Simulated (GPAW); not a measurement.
Computed results, one entry a study.

```
! title: CaS (honeycomb monolayer): one start, several treatments of the self-energy
! method: DFT, LDA, plane waves, PAW (and 3 further levels or steps)
! program: GPAW 26.7.0
! settings of one run: cutoff 450 eV, GPAW PAW setups 1.2.1 data release, 6×6×1 k-mesh, nbands 332
! cost: 4 runs, 8.6 min in all on 4 MPI ranks of Arm Neoverse V1, shared host (the runs of this entry)
! notes: The structure was relaxed with LDA. Bands and cutoff are finite, so the gap is not at the basis limit. The miss can reach some tenths of an eV and take either sign; the mesh is an error of its own. The program warns of a poor linear fit in the extrapolation of some level, so the extrapolated values are rough.
! one-shot HSE06: 4.431 eV
! G0W0, extrapolated in the cutoff: 6.158 eV
! one-shot PBE0: 5.182 eV
! known limits: not at the basis limit
CELL_PARAMETERS angstrom
4.48656 0.00000 0.00000
-2.24328 3.88547 0.00000
0.00000 0.00000 11.40000
ATOMIC_POSITIONS crystal
Ca 0.33333 0.66667 0.49958
S 0.66667 0.33333 0.50043
```

[Paths, hosts, dates, memory and timing lines, banners, echoed tables and standing remarks are left out of the program output.]

[Logs are printed without paths, hosts, clocks, repeated set-up lines and the standing remarks that a program may print on its own settings, such as how far it seeks lower states.]

[Runs of the session that timed out or met a known fault of the program may be left out.]

[Hosts, paths, dates, database ids (printed as entryN), source tags and the programs' standing remarks are cut or masked in the printed files.]
